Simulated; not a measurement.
# Simulated STM of Pt(110)-(1x2)-Br, longbridge site, part 2 of 3

Wanted: filled- and empty-state images of Pt(110)-(1x2)-Br, longbridge site.

Plane-wave DFT, PBEsol, built-in PAW (the session's first sound run).

So far. Step 2 (Relaxation): The work function of the upper face is 4.76 eV.

## Step 3: Images and spectra

This step: plane-wave DFT, PBEsol, built-in PAW; Tersoff-Hamann images.

In the Tersoff-Hamann model the current follows the density of the states between the Fermi level and the bias, at the tip's place. That density is a faint tail, so the mesh is dense, empty bands are added and converged tightly, and narrow windows give the spectrum.

input.yaml

```yaml
crystal:
  lattice:
    - [7.84, 0.0, 0.0]
    - [0.0, 2.7718585823, 0.0]
    - [0.0, 0.0, 24.2682878357]
  atoms:
    - { symbol: Pt, position: [0.0, 0.0, 0.3502513262] }
    - { symbol: Pt, position: [0.5, 0.0, 0.3502513262] }
    - { symbol: Pt, position: [0.25, 0.5, 0.4073599818] }
    - { symbol: Pt, position: [0.75, 0.5, 0.4073599818] }
    - { symbol: Pt, position: [-0.0078996637, 0.0, 0.4645045278] }
    - { symbol: Pt, position: [0.5078996637, 0.0, 0.4645045278] }
    - { symbol: Pt, position: [0.25, 0.5, 0.5181076161] }
    - { symbol: Pt, position: [0.75, 0.5, 0.53177433] }
    - { symbol: Pt, position: [0.013229656, 0.0, 0.5774976632] }
    - { symbol: Pt, position: [0.486770344, 0.0, 0.5774976632] }
    - { symbol: Br, position: [0.25, 0.0, 0.6476074857] }
kpoints:
  mp_grid: { grid: [8, 22, 1] }
hamiltonian:
  xc: pbesol
scf:
  occupations: { method: fermi_dirac, width: 0.05 }
  convergence: { dr2_threshold: 1.0e-09 }
  n_extra_bands: 23
efield:
  axis: 3
  dipole_correction: true
  ramp_position: 0.97
  ramp_width: 0.06
output:
  band_densities:
    - { e_range: [-0.05, 0] }
    - { e_range: [-0.4, 0] }
    - { e_range: [-1.2, 0] }
    - { e_range: [0, 0.05] }
    - { e_range: [0, 0.4] }
    - { e_range: [0, 1.2] }
    - { e_range: [-2.0, -1.8] }
    - { e_range: [-1.8, -1.6] }
    - { e_range: [-1.6, -1.4] }
    - { e_range: [-1.4, -1.2] }
    - { e_range: [-1.2, -1.0] }
    - { e_range: [-1.0, -0.8] }
    - { e_range: [-0.8, -0.6] }
    - { e_range: [-0.6, -0.4] }
    - { e_range: [-0.4, -0.2] }
    - { e_range: [-0.2, 0.0] }
    - { e_range: [0.0, 0.2] }
    - { e_range: [0.2, 0.4] }
    - { e_range: [0.4, 0.6] }
    - { e_range: [0.6, 0.8] }
    - { e_range: [0.8, 1.0] }
    - { e_range: [1.0, 1.2] }
    - { e_range: [1.2, 1.4] }
    - { e_range: [1.4, 1.6] }
    - { e_range: [1.6, 1.8] }
    - { e_range: [1.8, 2.0] }
  band_residual_tolerance: 0.0001
  dos: { projected: true, e_range: [-5, 4] }
  write_potential: true
  write_density: true
  volumetric_format: npy
```

Launch:

```bash
$ dft run input.yaml --threads 4 --pin off --max-ram 6144MiB --backend cpu --events-out ev --progress --plain --runs-dir out
```

Numbers of over 12 decimals in the logs are rounded to 6 here.

The program printed:

```text
[...]
Crystal: 11 atoms, lattice volume = 527.383 Å³
Basis set: ecut = 420 eV, 10343 PW (Γ)
Bands: 117, of which v1, the nominal top of the filled ones, is band 94 counted from 1 (93 counted from 0)
Symmetry: 4 space group operations
[...]
k-points: 60 of 176
[...]
SCF iter   1: F=—  HF=-126569.781462 eV  |F-HF|=—  |Δ(HF+E_count)|=         —  Δρ=1.44e-2  dr2=1.30e1  ethr=1.77e-3  p=0.003 e·Å  D=9.44e-4 V/Å  ΔV_dip=-0.02 eV  dr2_dipole=4.44e0  V_vac-E_F(+/−)=4.97/5.00 eV  ⟨swp⟩=7.9  Hψ=31067  notcnv=0  defer=424
[...]
SCF iter  14: F=-126569.552809 eV  HF=-126569.552809 eV  |F-HF|=8.44e-10  |Δ(HF+E_count)|=   1.31e-9  Δρ=1.33e-7  dr2=2.87e-10  ethr=1.00e-12  p=0.073 e·Å  D=2.51e-2 V/Å  ΔV_dip=-0.61 eV  dr2_dipole=1.62e-12  V_vac-E_F(+/−)=4.76/5.37 eV  ⟨swp⟩=20.7  Hψ=28941  notcnv=0
SCF 1 converged in 14 iterations: F = -126569.552809 eV  dr2 = 2.87e-10
[...]
WARN: The output density's exchange-correlation potential varies sharply where the density is thin. Do not read a vacuum level from v_tot or v_xc, or from such a field of the output density. On a cell that repeats whose density bears no net charge and no dipole along the vacuum's axis use v_es (v_loc + v_h of the components); under efield.dipole_correction with no amplitude use v_es + v_field, which holds any externa [...]
SCF converged after 14 iterations
Free energy (F): -126569.552809 eV
[...]
Internal energy: -126569.404519 eV  (E = F + TS)
E sigma→0 (E₀):  -126569.478664 eV
Entropy (-TS):   -0.148291 eV (-13.481 meV/atom)
Fermi energy:    3.508489 eV
Dipole field:    D = 0.025104 V/Å  (p = 0.073164 e·Å, saw-weighted, corrected)
Work function:   Φ+ = 4.7602 eV   Φ− = 5.3694 eV
[...]
--- Band table (eV; the first three rows and the last of 60) ---
  k-point 0: bands = [... 90 lower, 3.1997, 3.2416, 3.2662, 3.3817, 3.3971, 3.4764, 3.5293, 3.7184, ... 19 higher]
  k-point 1: bands = [... 90 lower, 3.1631, 3.2190, 3.2791, 3.3194, 3.3894, 3.5169, 3.6370, 3.6639, ... 19 higher]
  k-point 2: bands = [... 90 lower, 2.9887, 3.1415, 3.1553, 3.3271, 3.3916, 3.5452, 3.6846, 3.6957, ... 19 higher]
  k-point 59: bands = [... 90 lower, 3.7402, 3.7983, 3.9927, 4.0840, 5.3188, 5.3741, 5.6270, 5.7164, ... 19 higher]
--- Band densities, each state counted as filled ---
  window                                       electrons  max residual (eV)  cut levels
  e_range: [-0.05, 0]                           0.704545             5.4e-6           0
  e_range: [-0.4, 0]                            7.159091             5.4e-6           0
  e_range: [-1.2, 0]                           20.193182             5.4e-6           0
  e_range: [0, 0.05]                            1.238636             8.3e-6           0
  e_range: [0, 0.4]                             6.261364             2.0e-5           0
  e_range: [0, 1.2]                             9.897727             4.9e-5           0
  e_range: [-2, -1.8]                           3.431818             2.2e-6           0
  e_range: [-1.8, -1.6]                         3.000000             2.6e-6           0
  e_range: [-1.6, -1.4]                         3.409091             2.6e-6           0
  e_range: [-1.4, -1.2]                         3.329545             2.5e-6           0
  e_range: [-1.2, -1]                           2.715909             2.5e-6           0
  e_range: [-1, -0.8]                           3.329545             2.5e-6           0
  e_range: [-0.8, -0.6]                         3.147727             2.4e-6           0
  e_range: [-0.6, -0.4]                         3.840909             2.7e-6           0
  e_range: [-0.4, -0.2]                         3.784091             2.7e-6           0
  e_range: [-0.2, 0]                            3.375000             5.4e-6           0
  e_range: [0, 0.2]                             4.250000             1.9e-5           0
  e_range: [0.2, 0.4]                           2.011364             2.0e-5           0
  e_range: [0.4, 0.6]                           1.227273             4.9e-5           0
  e_range: [0.6, 0.8]                           0.897727             2.9e-5           0
  e_range: [0.8, 1]                             0.795455             3.7e-5           0
  e_range: [1, 1.2]                             0.715909             4.0e-5           0
  e_range: [1.2, 1.4]                           0.625000             4.1e-5           0
  e_range: [1.4, 1.6]                           0.613636             3.7e-5           0
  e_range: [1.6, 1.8]                           0.636364             4.6e-5           0
  e_range: [1.8, 2]                             0.602273             3.7e-5           0
```

Run time: 1.9 min. Hardware: 4 threads of Intel Xeon Platinum 8488C (Sapphire Rapids), shared host; peak memory 4 GiB; 7.3 min of CPU time.

In the SCF lines HF is the Harris–Foulkes energy and dr2 the Hartree energy of the density residual, in eV; the loop may stop once dr2 is under the threshold and the program's other checks hold. Hψ counts applications of the Hamiltonian.

Numbers from this step:

* energy at zero smearing: -126569.4787 eV
* work function, upper face: 4.760 eV
* work function, lower face: 5.369 eV
* dipole along the normal: 0.07316 e·Å
* decay constant at -0.05 V: 1.246 Å⁻¹
* decay constant at -0.4 V: 1.286 Å⁻¹
* decay constant at -1.2 V: 1.306 Å⁻¹
* decay constant at +0.05 V: 1.291 Å⁻¹
* decay constant at +0.4 V: 1.217 Å⁻¹
* decay constant at +1.2 V: 1.128 Å⁻¹
* step between the vacuum levels: -0.6092 eV

Tip height over the top atom over a1 and a2. Constant current at the density 8.599e-09 e/Å^3, sample bias +0.05 V.

Values in Å, 12 rows by 16 columns, each cell a mean:
```
5.04 5.12 5.18 5.21 5.22 5.20 5.16 5.09 4.99 4.85 4.69 4.56 4.52 4.61 4.76 4.91
5.03 5.12 5.17 5.20 5.21 5.19 5.15 5.08 4.98 4.85 4.69 4.56 4.52 4.61 4.76 4.90
5.02 5.11 5.16 5.19 5.19 5.18 5.14 5.07 4.98 4.84 4.69 4.56 4.52 4.61 4.75 4.90
5.01 5.09 5.14 5.17 5.17 5.16 5.13 5.06 4.97 4.84 4.68 4.56 4.52 4.60 4.75 4.89
5.01 5.08 5.13 5.15 5.16 5.15 5.12 5.05 4.96 4.83 4.68 4.56 4.52 4.60 4.74 4.88
5.00 5.08 5.12 5.15 5.15 5.14 5.11 5.05 4.96 4.83 4.68 4.56 4.51 4.60 4.74 4.88
5.01 5.08 5.13 5.15 5.15 5.14 5.11 5.05 4.96 4.83 4.68 4.56 4.52 4.60 4.74 4.88
5.01 5.09 5.14 5.16 5.17 5.16 5.12 5.06 4.97 4.84 4.68 4.56 4.52 4.60 4.75 4.89
5.02 5.10 5.15 5.18 5.18 5.17 5.13 5.07 4.97 4.84 4.68 4.56 4.52 4.61 4.75 4.89
5.03 5.11 5.17 5.20 5.20 5.19 5.15 5.08 4.98 4.85 4.69 4.56 4.52 4.61 4.75 4.90
5.04 5.12 5.18 5.21 5.21 5.20 5.16 5.09 4.99 4.85 4.69 4.56 4.52 4.61 4.76 4.90
5.04 5.12 5.18 5.21 5.22 5.20 5.16 5.09 4.99 4.85 4.69 4.56 4.52 4.61 4.76 4.91
```
Columns: a1 from 0 to 0.963; rows upwards: a2 from 0 to 0.95.

Tip height over the top atom over a1 and a2. Constant current at the density 1.431e-05 e/Å^3, sample bias +0.4 V.

Ten even steps from '_' (1.88 Å) to '@' (3.40 Å):
```
**##%%@@@@@@@@@@@@@@@@%%%%##**++--::..______..::--==++
**##%%@@@@@@@@@@@@@@@@%%%%##**++--::..______....--==++
**##%%%%@@@@@@@@@@@@@@%%%%##**++--::..________..--==++
**##%%%%@@@@@@@@@@@@@@%%####**==--::..________..--==++
**##%%%%@@@@@@@@@@@@%%%%##**++==--::..________..::==++
**####%%%%@@@@@@@@@@%%%%##**++==--::..________..::==++
**####%%%%@@@@@@@@%%%%%%##**++==--::..________..::--++
****##%%%%%%@@@@%%%%%%####**++==--::..________..::--++
****##%%%%%%%%%%%%%%%%####**++==--::..________..::--==
++**##%%%%%%%%%%%%%%%%####**++==--....________..::--==
****##%%%%%%%%%%%%%%%%####**++==--::..________..::--==
****##%%%%%%@@@@%%%%%%####**++==--::..________..::--++
**####%%%%@@@@@@@@%%%%%%##**++==--::..________..::--++
**####%%%%@@@@@@@@@@%%%%##**++==--::..________..::==++
**##%%%%@@@@@@@@@@@@%%%%##**++==--::..________..::==++
**##%%%%@@@@@@@@@@@@@@%%####**==--::..________..--==++
**##%%%%@@@@@@@@@@@@@@%%%%##**++--::..________..--==++
**##%%@@@@@@@@@@@@@@@@%%%%##**++--::..______....--==++
**##%%@@@@@@@@@@@@@@@@%%%%##**++--::..______..::--==++
**##%%@@@@@@@@@@@@@@@@%%%%##**++--::..______..::--==++
```
Columns: a1 from 0 to 0.963; rows upwards: a2 from 0 to 0.95.

Tip height over the top atom over a1 and a2. Constant current at the density 2.588e-05 e/Å^3, sample bias -1.2 V.

Values in Å, 12 rows by 16 columns, each cell a mean:
```
2.87 3.11 3.29 3.40 3.42 3.37 3.23 3.01 2.75 2.50 2.30 2.16 2.12 2.21 2.37 2.58
2.85 3.09 3.27 3.38 3.40 3.35 3.21 2.99 2.74 2.48 2.28 2.15 2.11 2.20 2.36 2.57
2.82 3.06 3.25 3.36 3.38 3.32 3.18 2.96 2.71 2.46 2.27 2.14 2.10 2.19 2.34 2.54
2.79 3.03 3.21 3.32 3.34 3.29 3.15 2.92 2.67 2.43 2.25 2.12 2.08 2.17 2.32 2.51
2.76 3.00 3.18 3.29 3.31 3.26 3.12 2.89 2.64 2.41 2.23 2.11 2.07 2.16 2.30 2.49
2.74 2.98 3.16 3.28 3.30 3.24 3.10 2.88 2.63 2.40 2.22 2.10 2.06 2.15 2.29 2.47
2.75 2.99 3.17 3.29 3.31 3.25 3.11 2.89 2.64 2.40 2.23 2.11 2.06 2.15 2.30 2.48
2.77 3.01 3.20 3.31 3.33 3.28 3.13 2.91 2.66 2.42 2.24 2.12 2.08 2.16 2.31 2.50
2.81 3.05 3.23 3.34 3.36 3.31 3.17 2.95 2.69 2.45 2.26 2.13 2.09 2.18 2.33 2.53
2.84 3.08 3.26 3.37 3.39 3.34 3.20 2.98 2.73 2.47 2.28 2.15 2.11 2.20 2.35 2.56
2.87 3.11 3.28 3.39 3.41 3.36 3.22 3.01 2.75 2.49 2.29 2.16 2.12 2.21 2.37 2.58
2.88 3.12 3.29 3.40 3.42 3.37 3.23 3.02 2.76 2.50 2.30 2.17 2.12 2.22 2.38 2.59
```
Columns: a1 from 0 to 0.963; rows upwards: a2 from 0 to 0.95.

Tip height over the top atom over a1 and a2. Constant current at the density 1.397e-07 e/Å^3, sample bias -1.2 V.

Ten even steps from '0' (4.35 Å) to '9' (5.30 Å):
```
677899999998765431100001234
577899999998765431100001234
577899999988765431000001234
567899999988765421000001234
567899999988765421000001234
567899999988765421000001234
567899999988765421000001234
567899999988765421000001234
567899999988765321000001234
567899999988765321000001234
567899999988765321000001234
567899999988765421000001234
567899999988765421000001234
567899999988765421000001234
567899999988765421000001234
567899999988765421000001234
577899999988765431000001234
577899999998765431100001234
677899999998765431100001234
677899999998765431100001234
```
Columns: a1 from 0 to 0.963; rows upwards: a2 from 0 to 0.95.

Density over a1 and a2. Constant height 5 Å over the top atom, sample bias -0.4 V.

Values in units of 1e-7 e/Å³, 12 rows by 16 columns, each cell a mean:
```
0.7 1.0 1.4 1.8 1.8 1.7 1.3 0.9 0.5 0.3 0.2 0.2 0.1 0.2 0.2 0.4
0.7 1.0 1.4 1.7 1.8 1.6 1.3 0.9 0.5 0.3 0.2 0.2 0.1 0.2 0.2 0.4
0.7 1.0 1.4 1.7 1.8 1.6 1.2 0.8 0.5 0.3 0.2 0.2 0.1 0.2 0.2 0.4
0.6 1.0 1.4 1.7 1.7 1.6 1.2 0.8 0.5 0.3 0.2 0.2 0.1 0.2 0.2 0.4
0.6 1.0 1.3 1.6 1.7 1.5 1.2 0.8 0.5 0.3 0.2 0.2 0.1 0.2 0.2 0.4
0.6 1.0 1.3 1.6 1.7 1.5 1.2 0.8 0.5 0.3 0.2 0.2 0.1 0.2 0.2 0.4
0.6 1.0 1.3 1.6 1.7 1.5 1.2 0.8 0.5 0.3 0.2 0.2 0.1 0.2 0.2 0.4
0.6 1.0 1.3 1.6 1.7 1.6 1.2 0.8 0.5 0.3 0.2 0.2 0.1 0.2 0.2 0.4
0.7 1.0 1.4 1.7 1.7 1.6 1.2 0.8 0.5 0.3 0.2 0.2 0.1 0.2 0.2 0.4
0.7 1.0 1.4 1.7 1.8 1.6 1.3 0.9 0.5 0.3 0.2 0.2 0.1 0.2 0.2 0.4
0.7 1.0 1.4 1.8 1.8 1.6 1.3 0.9 0.5 0.3 0.2 0.2 0.1 0.2 0.2 0.4
0.7 1.0 1.4 1.8 1.8 1.7 1.3 0.9 0.5 0.3 0.2 0.2 0.1 0.2 0.2 0.4
```
Columns: a1 from 0 to 0.963; rows upwards: a2 from 0 to 0.95.

The local density of states 4 A over the top atom by energy, zero at the Fermi level; values in e/(Å³ eV):

| energy (eV) | mean over the cell | over Br (atom 11) | over Pt (atom 9) |
| --- | --- | --- | --- |
| -1.90 | 6.0e-7 | 1.9e-6 | 3.9e-7 |
| -1.70 | 5.6e-7 | 1.9e-6 | 2.9e-7 |
| -1.50 | 5.3e-7 | 1.4e-6 | 3.4e-7 |
| -1.30 | 7.4e-7 | 2.1e-6 | 4.2e-7 |
| -1.10 | 8.4e-7 | 2.1e-6 | 6.1e-7 |
| -0.90 | 1.4e-6 | 3.3e-6 | 1.1e-6 |
| -0.70 | 1.0e-6 | 2.5e-6 | 9.2e-7 |
| -0.50 | 1.2e-6 | 2.9e-6 | 1.1e-6 |
| -0.30 | 2.7e-6 | 8.3e-6 | 1.7e-6 |
| -0.10 | 2.3e-6 | 6.2e-6 | 1.6e-6 |
| -0.03 | 1.9e-6 | 4.5e-6 | 1.6e-6 |
| 0.03 | 2.2e-6 | 5.1e-6 | 2.2e-6 |
| 0.10 | 2.8e-6 | 6.1e-6 | 2.8e-6 |
| 0.30 | 3.3e-6 | 8.2e-6 | 2.9e-6 |
| 0.50 | 5.3e-6 | 1.4e-5 | 4.5e-6 |
| 0.70 | 7.8e-6 | 1.9e-5 | 6.4e-6 |
| 0.90 | 7.3e-6 | 1.8e-5 | 5.8e-6 |
| 1.10 | 6.7e-6 | 1.6e-5 | 5.3e-6 |
| 1.30 | 1.0e-5 | 2.7e-5 | 7.3e-6 |
| 1.50 | 4.3e-6 | 1.0e-5 | 3.3e-6 |
| 1.70 | 6.8e-6 | 1.8e-5 | 5.1e-6 |
| 1.90 | 4.2e-6 | 9.4e-6 | 3.5e-6 |

States from -0.4 to 0 eV. Table of planar mean of the window's density by height over the top atom:

| height over the top atom (Å) | planar mean of the window's density (e/Å³) |
| --- | --- |
| 1.50 | 6.1e-4 |
| 1.75 | 3.2e-4 |
| 2.00 | 1.7e-4 |
| 2.25 | 9.0e-5 |
| 2.50 | 4.7e-5 |
| 2.75 | 2.5e-5 |
| 3.00 | 1.3e-5 |
| 3.25 | 6.9e-6 |
| 3.50 | 3.6e-6 |
| 3.75 | 1.9e-6 |
| 4.00 | 1.0e-6 |
| 4.25 | 5.3e-7 |
| 4.50 | 2.8e-7 |
| 4.75 | 1.5e-7 |
| 5.00 | 7.7e-8 |
| 5.25 | 4.1e-8 |
| 5.50 | 2.2e-8 |
| 5.75 | 1.1e-8 |
| 6.00 | 6.1e-9 |
| 6.25 | 3.2e-9 |
| 6.50 | 1.7e-9 |
| 6.75 | 9.2e-10 |
| 7.00 | 4.9e-10 |

Projected DOS per atom over height of the atomic layer and energy from the Fermi level. Layers: Pt2 Pt2 Pt2 Pt2 Pt2 Br from below.

Ten even steps from '_' (0.05 states/eV) to '@' (2.64 states/eV), each cell a mean:
```
____________
____________
____________
____________
____________
____________
____________
..______..::
........::::
##****++==..
@@**++**++..
%%**--****..
##==--++==..
%%==++++**..
%%======**..
**--==--**..
**====++**..
%%##%%**##..
++++++**++::
==##++##**--
==##==++++::
::====----::
```
Columns: height of the atomic layer (Å) from 8.5 to 15.7 (not evenly spaced); rows upwards: energy from the Fermi level (eV) from -4.97 to 3.92.

Band density in the ca plane at fractional y = 0.000, with atoms of Pt and Br within 0.2 Å of it.

Values in units of 1e-2 Å⁻³, 11 rows by 16 columns, each cell a mean:
```
0.4 2.0 0.7 0.3 1.7 0.4 0.3 1.3 0.5 0.0 0.0 0.0 0.0 0.0 0.0 0.0
0.1 0.4 0.1 0.0 0.2 0.0 0.0 0.2 0.1 0.0 0.0 0.0 0.0 0.0 0.0 0.0
0.0 0.1 0.0 0.1 0.0 0.0 0.0 0.0 0.0 0.0 0.0 0.0 0.0 0.0 0.0 0.0
0.1 0.3 0.1 0.0 0.1 0.0 0.0 0.1 0.1 0.0 0.0 0.0 0.0 0.0 0.0 0.0
0.3 1.6 0.6 0.2 1.3 0.2 0.2 1.0 0.4 0.0 0.0 0.0 0.0 0.0 0.0 0.0
0.3 1.8 1.5 0.3 1.7 1.0 0.6 1.7 0.4 0.0 0.0 0.0 0.0 0.0 0.0 0.0
0.1 0.7 0.7 0.1 0.5 0.3 0.4 0.8 0.1 0.0 0.0 0.0 0.0 0.0 0.0 0.0
0.0 0.1 0.0 0.1 0.0 0.0 0.1 0.0 0.1 0.1 0.0 0.0 0.0 0.0 0.0 0.0
0.0 0.0 0.0 0.1 0.0 0.0 0.1 0.0 0.1 0.1 0.1 0.0 0.0 0.0 0.0 0.0
0.1 0.5 0.4 0.0 0.3 0.2 0.2 0.5 0.1 0.1 0.0 0.0 0.0 0.0 0.0 0.0
0.2 1.5 1.6 0.3 1.5 1.0 0.7 1.6 0.3 0.0 0.0 0.0 0.0 0.0 0.0 0.0
```
Columns run along c (16.0 Å, from fractional 0.28 to 0.94 of the cell), rows up along a (7.8 Å). Atoms in or near the plane, at fractional coordinates: Pt at (0.35, 0.00), Pt at (0.35, 0.50), Pt at (0.46, 0.99), Pt at (0.46, 0.51), Pt at (0.58, 0.01), Pt at (0.58, 0.49), Br at (0.65, 0.25).

Band density in the ca plane at fractional y = 0.000, with atoms of Pt and Br within 0.2 Å of it.

Ten steps, logarithmic in the rise over the least value, from '0' (0.00 Å⁻³) to '9' (0.39 Å⁻³), each cell a mean:
```
35799986347988862478887531100000000000000000
24678874125787531256775421000000000000000000
23456541012465311123443211000000000000000000
12233211111122111111122110000000000000000000
11121112221111112221111100000000000000000000
11121112221111112221111100000000000000000000
12233211111222111111122110000000000000000000
23456642012465311123443211000000000000000000
24678874125787631256775421000000000000000000
35799986347988862478887531100000000000000000
35799997347989962488887531100000000000000000
24678986325788751479886421100000000000000000
13467753112466421257763222111000000000000000
11234421111222211123431223321100000000000000
01122111221111112211113422432100000000000000
01111112222101112211013410442100000000000000
01122111221111112211113422432100000000000000
12244421111232211124431223321100000000000000
13467753112466421257763222111000000000000000
24678986325788751479886421100000000000000000
35799997347989962488887531100000000000000000
```
Columns run along c (16.0 Å, from fractional 0.28 to 0.94 of the cell), rows up along a (7.8 Å). Atoms in or near the plane, at fractional coordinates: Pt at (0.35, 0.00), Pt at (0.35, 0.50), Pt at (0.46, 0.99), Pt at (0.46, 0.51), Pt at (0.58, 0.01), Pt at (0.58, 0.49), Br at (0.65, 0.25).

(Part 2 of 3 ends here.)

[Logs are printed without paths, hosts, clocks, repeated set-up lines and the standing remarks that a program may print on its own settings, such as how far it seeks lower states.]

[Hosts, paths, dates, database ids (printed as entryN), source tags and the programs' standing remarks are cut or masked in the printed files.]
